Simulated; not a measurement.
# Ti chain started as a dimerised line: one chain at several levels of theory, part 2 of 4

How many channels does the Ti chain started as a dimerised line carry, and how sure is the answer?

DFT PBE, plane waves, PAW; relaxation of a chain's period (the session's first sound run).

So far. Step 2 (The relaxed wire, level PBE, cutoff 420 eV): The cell's length comes to 4.870 Å with an absolute moment of 0.64 μB a cell. That is -20 % against the start, more than a small adjustment.

## Step 3: The wire at its relaxed period, level PBE, cutoff 420 eV

This step: DFT PBE, plane waves, PAW; channels and complex bands of a perfect chain.

At the relaxed period the Bloch states of the perfect chain are found at each energy: those that move forward count the open channels, and those that decay describe how a disturbance dies away inside the wire itself. An energy step of 0.035 eV is under the 0.039 eV that the program asks for its thermal average at 300 K.

The input, input.yaml:

```yaml
crystal:
  lattice:
    - [7.5, 0.0, 0.0]
    - [0.0, 7.5, 0.0]
    - [0.0, 0.0, 4.8700366649]
  atoms:
    - { symbol: Ti, position: [0.5, 0.5, 0.030073217], spin: 0.11 }
    - { symbol: Ti, position: [0.5, 0.5, 0.419926783], spin: 0.11 }
magnetization:
  spin_polarized: true
kpoints:
  mp_grid: { grid: [1, 1, 17] }
  band_path: { path: ["Γ", Z], npoints: 60 }
scf:
  occupations: { method: fermi_dirac, width: 0.05 }
hamiltonian:
  xc: pbe
output:
  transmission:
    e_range: [-2, 2]
    de: 0.035
    kmesh: [1, 1]
    reduced_basis: true
    leads: [[0, 0]]
  dos: { projected: true, e_range: [-6, 4] }
  write_potential: true
  write_density: true
  volumetric_format: npy
  elf: true
```

Run with:

```console
$ dft run input.yaml --threads 4 --pin off --max-ram 8192MiB --backend cpu --events-out ev --progress --plain --runs-dir out
```

Numbers of over 12 decimals in the logs are rounded to 6 here.

The log of the run:

```text
[...]
Crystal: 2 atoms, lattice volume = 273.940 Å³
Basis set: ecut = 420 eV, 5337 PW (Γ)
Bands: 17, of which v1, the nominal top of the filled ones, is band 12 counted from 1 (11 counted from 0)
Symmetry: 16 space group operations
[...]
k-points: 9 of 17
[...]
Starting moments: Σ|m| = 0.22 μB on 2 of 2 sites
[...]
SCF iter   1: F=—  HF=-4988.288187 eV  |F-HF|=—  |Δ(HF+E_count)|=         —  Δρ=2.46e-2 (↑2.46e-2 ↓2.05e-2)  dr2=8.36e0  dr2_m=1.16e-1  M=0.899 μB ∫|m|=0.899 μB  β_m=0.30  ethr=3.10e-3  ⟨swp⟩=5.9  Hψ=1484  notcnv=0
[...]
SCF iter  14: F=-4992.892815 eV  HF=-4992.892815 eV  |F-HF|=1.82e-12  |Δ(HF+E_count)|=  1.30e-10  Δρ=3.40e-8 (↑3.40e-8 ↓2.13e-8)  dr2=6.12e-12  dr2_m=1.10e-12  M=0.626 μB ∫|m|=0.638 μB  ethr=1.00e-12  ⟨swp⟩=1.0  Hψ=956  notcnv=0
SCF 1 converged in 14 iterations: F = -4992.892815 eV  dr2 = 6.12e-12
[...]
the search or the solves at the SCF's close seem to have found levels that the self-consistency loop had missed (the run counts 4). By its estimate they hold under 1e-12 electrons; where the run keeps them, the occupations were computed again with them
transmission: 12 of 72 steps passed
transmission: 18 of 72 steps passed
[...]
transmission: 72 of 72 steps passed
WARN: The input density's exchange-correlation potential varies sharply where the density is thin. Do not read a vacuum level from v_tot or v_xc, or from such a field of the output density. On a cell that repeats whose density bears no net charge and no dipole along the vacuum's axis use v_es (v_loc + v_h of the components); under efield.dipole_correction with no amplitude use v_es + v_field, which holds any external [...]
NSCF: frozen V_eff on 61 k-points
SCF converged after 14 iterations
Magnetization: 0.6259 μB (12.3130 up, 11.6870 down)
Absolute magnetization: 0.6378 μB (∫|ρ↑−ρ↓|, with the PAW one-centre terms)
[...]
Per-site moments (μB) at R_I (Å): [(0.108132, 0.783173), (0.108132, 0.783173)]
Free energy (F): -4992.892815 eV
[...]
Internal energy: -4992.856853 eV  (E = F + TS)
E sigma→0 (E₀):  -4992.874834 eV
Entropy (-TS):   -0.035961 eV (-17.981 meV/atom)
Fermi energy:    -1.357610 eV
[...]
--- Band table (eV; the first three rows and the last of 18) ---
  k-point 0 ↑: bands = [... 8 lower, -3.2367, -2.4335, -2.4335, -2.1749, -1.4082, -1.2022, 0.1839, 0.1839, ... 1 higher]
  k-point 1 ↑: bands = [... 8 lower, -3.2066, -2.4197, -2.4197, -2.1545, -1.4011, -1.1956, 0.1900, 0.1900, ... 1 higher]
  k-point 2 ↑: bands = [... 8 lower, -3.1184, -2.3796, -2.3796, -2.0942, -1.3805, -1.1765, 0.2071, 0.2071, ... 1 higher]
  k-point 8 ↓: bands = [... 8 lower, -1.9020, -1.8739, -1.8739, -1.1685, -0.9186, -0.8471, 0.5186, 0.5203, ... 1 higher]
--- Transmission ---
  basis      : 497 plane waves across, 6 finite elements along
  points     : 1, standing for a mesh of 1 x 1
  filling    : by the input's occupations and mesh, since the crystals that have channels conduct as metals do. If one of these is a semiconductor, that mesh has misplaced its level
  energies   : 115 from -2.000000 to 1.990000 eV about the Fermi level, 0.035000 eV apart; the leads are filled to 0.000000 eV, and channels, transmission and decay are at -0.005000 eV
  crystal 0  : Ti2, at the sites [0, 0], period 4.8700 Å: whole cells are its period
    offset         : up to 0.0000 Å between an atom of the period and one for which it stands
    filled         : 5.3 meV under the level at which it is neutral
    channels       : 1.000000e0 up, 1.000000e0 down
    conductance    : 1.2952e14 S/m² at 300 K; may be off by some 0.0 % by where its bands' edges are placed, 1.1 % from the distance to neutral
```

Elapsed: 47 s, on 4 threads of AMD EPYC 9R14 (Zen 4), shared host; peak memory 0.66 GiB; 1.7 min of CPU time.

Numbers from this step:

- energy at zero smearing: -4992.8748 eV
- total moment: 0.6259 μB
- absolute moment: 0.6378 μB
- channels at the energy nearest the Fermi level, spin up: 1
- channels at the energy nearest the Fermi level, spin down: 1
- conductance of the lead as this run defines it: 0.9403 G₀
- band gap: 0 eV

Table of open channels of the lead by energy, zero at the Fermi level:

```
energy (eV)  spin up  spin down
      -2.00        0          0
      -1.90        0          0
      -1.79        1          0
      -1.69        1          0
      -1.58        1          1
      -1.48        1          1
      -1.37        1          1
      -1.23        1          1
      -1.12        1          1
      -1.02        3          1
      -0.92        3          3
      -0.81        4          3
      -0.70        4          3
      -0.60        3          4
      -0.49        1          1
      -0.39        1          1
      -0.28        1          1
      -0.18        1          1
      -0.07        0          1
      -0.01        1          1
       0.07        1          1
       0.17        2          1
       0.28        1          2
       0.38        1          2
       0.48        0          1
       0.59        0          0
       0.69        0          0
       0.80        0          0
       0.91        0          0
       1.01        0          0
       1.11        0          0
       1.22        0          0
       1.36        0          0
       1.47        0          0
       1.57        2          0
       1.68        1          0
       1.78        3          2
       1.89        3          4
       1.99        2          3
```

Spin up; the slowest values at each energy, most degenerate partners merged, listed up to 1.5 1/Å. The Im kz of the slowest decaying states by energy, zero at the Fermi level:

```
energy (eV)  decay 1 (Å⁻¹)  decay 2 (Å⁻¹)  decay 3 (Å⁻¹)  decay 4 (Å⁻¹)
     -2.000          0.150          0.550          0.567          0.957
     -1.790          0.492          0.514          0.915          0.982
     -1.615          0.436          0.465          0.879          0.947
     -1.405          0.349          0.400          0.831          0.902
     -1.195          0.217          0.321          0.777          0.853
     -0.985          0.215          0.717          0.798          0.988
     -0.810          0.660          0.747          0.961           1.10
     -0.600         0.0619          0.578          0.678          0.927
     -0.390          0.112          0.214          0.472          0.594
     -0.215          0.104          0.273          0.343          0.506
     -0.005          0.139          0.316          0.351          0.818
      0.205         0.0617          0.182          0.341          0.774
      0.415          0.133          0.203          0.288          0.356
      0.590          0.211          0.294          0.341          0.363
      0.800          0.214          0.358          0.363          0.364
      1.010          0.209          0.357          0.358          0.376
      1.185          0.199          0.329          0.347          0.369
      1.395          0.179          0.257          0.321          0.330
      1.605          0.142          0.251          0.253          0.730
      1.815          0.167          0.285          0.688          0.899
```

Spin down; the slowest values at each energy, most degenerate partners merged, listed up to 1.5 1/Å. Table of Im kz of the slowest decaying states by energy, zero at the Fermi level:

```
energy (eV)  decay 1 (Å⁻¹)  decay 2 (Å⁻¹)  decay 3 (Å⁻¹)  decay 4 (Å⁻¹)
     -2.000          0.261          0.585          0.608           1.01
     -1.790          0.174          0.532          0.559          0.971
     -1.615          0.481          0.515          0.938          0.966
     -1.405          0.406          0.458          0.896          0.922
     -1.195          0.303          0.392          0.850          0.875
     -0.985         0.0939          0.315          0.800          0.822
     -0.810          0.232          0.754          0.773          0.979
     -0.600          0.691          0.707          0.946           1.08
     -0.390          0.107          0.182          0.618          0.629
     -0.215          0.146          0.264          0.544          0.548
     -0.005          0.162          0.318          0.416          0.425
      0.205         0.0688          0.121          0.125          0.211
      0.415          0.170          0.372          0.754          0.939
      0.590          0.192          0.192          0.269          0.383
      0.800          0.205          0.316          0.356          0.390
      1.010          0.209          0.359          0.386          0.392
      1.185          0.205          0.369          0.387          0.389
      1.395          0.194          0.356          0.364          0.380
      1.605          0.172          0.276          0.306          0.313
      1.815          0.127          0.162          0.216          0.331
```

Electronic bands along the path, in eV, zero at the Fermi level:

```
  point  up 10  up 12  up 13  up 14  down 10  down 12  down 13  down 14
      Γ  -1.08  -0.82  -0.05   0.16    -0.96    -0.60     0.22     0.26
halfway  -0.86  -0.48   0.06   0.26    -0.76    -0.23     0.32     0.38
      Z  -0.59  -0.15   0.20   0.38    -0.51     0.19     0.44     0.51
```

Spin density in the ca plane at fractional y = 0.500, with atoms of Ti within 0.2 Å of it.

Values in e/Å³, 21 rows by 14 columns, each cell a mean:
```
0.00 0.00 0.00 0.00 0.00 0.00 0.00 0.00 0.00 0.00 0.00 0.00 0.00 0.00
0.00 0.00 0.00 0.00 0.00 0.00 0.00 0.00 0.00 0.00 0.00 0.00 0.00 0.00
0.00 0.00 0.00 0.00 0.00 0.00 0.00 0.00 0.00 0.00 0.00 0.00 0.00 0.00
0.00 0.00 0.00 0.00 0.00 0.00 0.00 0.00 0.00 0.00 0.00 0.00 0.00 0.00
0.00 0.00 0.00 0.00 0.00 0.00 0.00 0.00 0.00 0.00 0.00 0.00 0.00 0.00
0.01 0.00 0.00 0.00 0.00 0.00 0.01 0.01 0.01 0.01 0.01 0.01 0.01 0.01
0.01 0.01 0.01 0.01 0.01 0.01 0.01 0.01 0.01 0.01 0.01 0.01 0.01 0.01
0.04 0.03 0.01 0.01 0.01 0.03 0.03 0.02 0.01 0.01 0.02 0.01 0.01 0.02
0.09 0.06 0.02 0.01 0.02 0.07 0.08 0.03 0.01 0.02 0.02 0.02 0.01 0.03
0.12 0.07 0.03 0.02 0.03 0.09 0.11 0.04 0.02 0.02 0.03 0.02 0.02 0.05
0.13 0.08 0.04 0.03 0.04 0.09 0.12 0.06 0.03 0.03 0.03 0.02 0.03 0.06
0.11 0.07 0.02 0.01 0.02 0.08 0.10 0.03 0.02 0.02 0.02 0.02 0.02 0.04
0.06 0.04 0.01 0.01 0.02 0.05 0.05 0.02 0.01 0.02 0.02 0.02 0.01 0.02
0.02 0.02 0.01 0.01 0.01 0.02 0.02 0.01 0.01 0.01 0.01 0.01 0.01 0.01
0.01 0.01 0.00 0.00 0.01 0.01 0.01 0.01 0.01 0.01 0.01 0.01 0.01 0.01
0.00 0.00 0.00 0.00 0.00 0.00 0.00 0.00 0.00 0.00 0.00 0.00 0.00 0.00
0.00 0.00 0.00 0.00 0.00 0.00 0.00 0.00 0.00 0.00 0.00 0.00 0.00 0.00
0.00 0.00 0.00 0.00 0.00 0.00 0.00 0.00 0.00 0.00 0.00 0.00 0.00 0.00
0.00 0.00 0.00 0.00 0.00 0.00 0.00 0.00 0.00 0.00 0.00 0.00 0.00 0.00
0.00 0.00 0.00 0.00 0.00 0.00 0.00 0.00 0.00 0.00 0.00 0.00 0.00 0.00
0.00 0.00 0.00 0.00 0.00 0.00 0.00 0.00 0.00 0.00 0.00 0.00 0.00 0.00
```
Columns run along c (4.9 Å), rows up along a (7.5 Å). Atoms in or near the plane, at fractional coordinates: Ti at (0.03, 0.50), Ti at (0.42, 0.50).

Electrostatic potential energy in the ca plane at fractional y = 0.500, with atoms of Ti within 0.2 Å of it. With pseudopotentials it is smooth inside the atoms' cores, unlike the true potential.

Ten even steps from '_' (-37 eV) to '@' (3 eV), each cell a mean:
```
@@@@@@@@@@@@@@@@@@@@@@@@@@@@
@@@@@@@@@@@@@@@@@@@@@@@@@@@@
@@@@@@@@@@@@@@@@@@@@@@@@@@@@
@@@@@@@@@@@@@@@@@@@@@@@@@@@@
@@@@@@@@@@@@@@@@@@@@@@@@@@@@
@@@@@@@@@@@@@@@@@@@@@@@@@@@@
%%%%@@@@@@%%%%%%@@@@@@@@@@%%
++**##%%##**++**%%@@@@@@%%**
....==**==....--**%%@@%%**::
____..--..____..==%%@@%%==__
____..--..______==%%%%##--__
____--++::____..++%%@@%%++..
--==**##**----++##@@@@%%##++
####%%%%%%####%%%%@@@@@@%%%%
@@@@@@@@@@@@@@@@@@@@@@@@@@@@
@@@@@@@@@@@@@@@@@@@@@@@@@@@@
@@@@@@@@@@@@@@@@@@@@@@@@@@@@
@@@@@@@@@@@@@@@@@@@@@@@@@@@@
@@@@@@@@@@@@@@@@@@@@@@@@@@@@
@@@@@@@@@@@@@@@@@@@@@@@@@@@@
@@@@@@@@@@@@@@@@@@@@@@@@@@@@
```
Columns run along c (4.9 Å; values clipped at the 3rd and 97th percentile), rows up along a (7.5 Å). Atoms in or near the plane, at fractional coordinates: Ti at (0.03, 0.50), Ti at (0.42, 0.50).

ELF in the ca plane at fractional y = 0.500, with atoms of Ti within 0.2 Å of it. It is the smooth field of the valence electrons, not physical close to the nuclei.

Ten even steps from '_' (0.04) to '@' (0.81), each cell a mean:
```
____________________________
....::::::....______________
::--++++++--::..__________..
::++##%%##++::......::......
::**@@@@%%++::....--==--....
..==%%@@%%==..__::++**==..__
__::**%%++..____..++##==..__
::::==++--::::....==##--....
****==--++**##**::--**----**
--++++::**==--**==--++::==**
__--++::++::..++==--++::==++
****++::++****##----**--==##
==============--..==**--::--
__..++**==..____..++##==..__
__--##@@##::____..++##==..__
::++@@@@%%++::..::==++--....
::++%%@@%%++::....::--::....
::==**##**==::..__..........
..::------::..______________
____________________________
____________________________
```
Columns run along c (4.9 Å), rows up along a (7.5 Å). Atoms in or near the plane, at fractional coordinates: Ti at (0.03, 0.50), Ti at (0.42, 0.50).

By hand: the program gives 1.2952 × 10^14 S/m² over the cell's cross-section of 56.25 Å² = 5.625 × 10^-19 m², so one cell conducts 7.285 × 10^-5 S. Divided by G0 = 2e²/h = 7.748 × 10^-5 S this is 0.940 G0, a resistance of 13.7 kΩ.

At the computed energy nearest the Fermi level there are 1 spin-up and 1 spin-down channels, and the thermal average gives 0.940 G₀.

## Step 4: Relaxing the period

This step: DFT LDA, plane waves, PAW; relaxation of a chain's period.

The relaxation is repeated under another functional. LDA has no gradient terms and tends to overbind, so it marks the short end of the likely bond lengths.

input.yaml, the sections that differ from step 3:

```yaml
crystal:
  lattice:
    - [7.5, 0.0, 0.0]
    - [0.0, 7.5, 0.0]
    - [0.0, 0.0, 6.08]
  atoms:
    - { symbol: Ti, position: [0.5, 0.5, 0.0], spin: 2.0 }
    - { symbol: Ti, position: [0.5, 0.5, 0.45], spin: 2.0 }
kpoints:
  mp_grid: { grid: [1, 1, 14] }
hamiltonian:
  xc: lda
relax:
  cell: { fix: [a, b, alpha, beta, gamma] }
  max_steps: 60
# magnetization, scf: as in step 3
# output: removed
```

The log of the run:

```text
[...]
Crystal: 2 atoms, lattice volume = 342.000 Å³
Basis set: ecut = 420 eV, 6669 PW (Γ)
Bands: 18, of which v1, the nominal top of the filled ones, is band 12 counted from 1 (11 counted from 0)
Symmetry: 16 space group operations
[...]
k-points: 8 of 14
[...]
Starting moments: Σ|m| = 4 μB on 2 of 2 sites
[...]
0.000000      -0.411418       0.000000
        0.000000       0.000000      -0.004292
  P = ⅓ Tr σ = -0.2757 GPa (-2.757 kbar)
--- Relaxed structure (8 steps of the walk, 8 accepted, 1 SCFs on fresh bases) ---
[...]
cell:  # Å, volume = 264.6887 Å³
    - [7.5, 0.0, 0.0]
    - [0.0, 7.5, 0.0]
    - [0.0, 0.0, 4.705576]
  atoms:
    - { symbol: Ti, position: [0.5, 0.5, 0.027986] }
    - { symbol: Ti, position: [0.5, 0.5, 0.422014] }
[key lines of the parts left out:]
SCF converged after 9 iterations
Magnetization: 0.5670 μB (12.2835 up, 11.7165 down)
Free energy (F): -4893.573736 eV
Fermi energy:    -1.476502 eV
```

The job ended after 44 s (4 threads; peak memory 0.67 GiB; 91 s of CPU time).

The steps of the relaxation:

```
step  energy less that of the first step (eV)  largest force component (eV/Å)  pressure (GPa)  volume (Å³)
   1                                   0.0000                          1.0129           -1.14       342.00
   2                                  -0.3099                          0.7759           -0.90       325.23
   3                                  -0.8646                          2.9552           -2.07       308.39
   4                                  -1.4731                          2.7580            0.02       300.83
   5                                  -1.7060                          1.4880           -1.28       284.43
   6                                  -1.8660                          0.3800           -0.49       267.33
   7                                  -1.8708                          0.0811           -0.21       263.39
   8                                  -1.8714                          0.0079           -0.28       264.69
  9*                                  -1.8701                          0.0090           -0.28       264.69
```

Relaxation steps marked * repeat the geometry before them on a plane-wave basis chosen anew for their cell, so energy and pressure can jump there.

Forces are held to the 16 operations that the run works with; a distortion that breaks them can't arise in this run.

```
cell as run  before  after   change
      c (Å)   6.080  4.706  -22.6 %
```

The atoms that moved most (Å, along periodic axes as changes of fractional coordinates times the final cell, across vacuum about the mean position):

```
atom     dx     dy      dz  length
 Ti1  0.000  0.000   0.132   0.132
 Ti2  0.000  0.000  -0.132   0.132
```

Final coordinates:

```xyz
2
Lattice="7.5000 0.0000 0.0000 0.0000 7.5000 0.0000 0.0000 0.0000 4.7056" Properties=species:S:1:pos:R:3
Ti    3.7500    3.7500    0.1317
Ti    3.7500    3.7500    1.9858
```

The cell's length comes to 4.706 Å, -3.4 % against the first run, with an absolute moment of 0.57 μB a cell. That is -23 % against the start, more than a small adjustment.

## Step 5: The perfect wire, level LDA, cutoff 420 eV

This step: DFT LDA, plane waves, PAW; channels and complex bands of a perfect chain.

The channels are counted again under LDA, at the period that it gave.

The input, input.yaml:

```yaml
crystal:
  lattice:
    - [7.5, 0.0, 0.0]
    - [0.0, 7.5, 0.0]
    - [0.0, 0.0, 4.7055761193]
  atoms:
    - { symbol: Ti, position: [0.5, 0.5, 0.027985849], spin: 0.1 }
    - { symbol: Ti, position: [0.5, 0.5, 0.422014151], spin: 0.1 }
magnetization:
  spin_polarized: true
kpoints:
  mp_grid: { grid: [1, 1, 18] }
  band_path: { path: ["Γ", Z], npoints: 60 }
scf:
  occupations: { method: fermi_dirac, width: 0.05 }
hamiltonian:
  xc: lda
output:
  transmission:
    e_range: [-2, 2]
    de: 0.035
    kmesh: [1, 1]
    reduced_basis: true
    leads: [[0, 0]]
  dos: { projected: true, e_range: [-6, 4] }
```

The log of the run:

```text
[...]
Crystal: 2 atoms, lattice volume = 264.689 Å³
Basis set: ecut = 420 eV, 5191 PW (Γ)
Bands: 17, of which v1, the nominal top of the filled ones, is band 12 counted from 1 (11 counted from 0)
Symmetry: 16 space group operations
[...]
k-points: 10 of 18
[...]
Starting moments: Σ|m| = 0.2 μB on 2 of 2 sites
[...]
--- Transmission ---
  basis      : 497 plane waves across, 6 finite elements along
  points     : 1, standing for a mesh of 1 x 1
[...]
crystal 0  : Ti2, at the sites [0, 0], period 4.7056 Å: whole cells are its period
[...]
filled         : 10.3 meV under the level at which it is neutral
    channels       : 2.000000e0 up, 1.000000e0 down
[...]
[key lines of the parts left out:]
SCF converged after 13 iterations
Magnetization: 0.5481 μB (12.2740 up, 11.7260 down)
Free energy (F): -4893.573695 eV
Fermi energy:    -1.474905 eV
```

Elapsed: 42 s, on 4 threads; peak memory 0.63 GiB; 92 s of CPU time.

Table of open channels of the lead by energy, zero at the Fermi level:

```
energy (eV)  spin up  spin down
     -1.895        0          0
     -1.790        1          0
     -1.685        1          0
     -1.615        1          1
     -1.510        1          1
     -1.405        1          1
     -1.300        1          1
     -1.195        1          1
     -1.090        3          1
     -0.985        3          3
     -0.915        4          3
     -0.810        4          3
     -0.705        3          4
     -0.600        3          3
     -0.495        1          3
     -0.390        1          1
     -0.285        1          1
     -0.215        1          1
     -0.110        1          1
     -0.005        2          1
      0.100        2          1
      0.205        2          2
      0.310        1          2
      0.415        0          2
      0.485        0          0
      0.590        0          0
      0.695        0          0
      0.800        0          0
      0.905        0          0
      1.010        0          0
      1.115        0          0
      1.185        0          0
      1.290        0          0
      1.395        0          0
      1.500        0          0
      1.605        2          0
      1.710        2          2
      1.815        2          2
      1.885        2          0
```

At the computed energy nearest the Fermi level there are 2 spin-up and 1 spin-down channels, and the thermal average gives 1.26 G₀.

[end of part 2 of 4]

[Logs are printed without paths, hosts, clocks, repeated set-up lines and the standing remarks that a program may print on its own settings, such as how far it seeks lower states.]

[Hosts, paths, dates, database ids (printed as entryN), source tags and the programs' standing remarks are cut or masked in the printed files.]
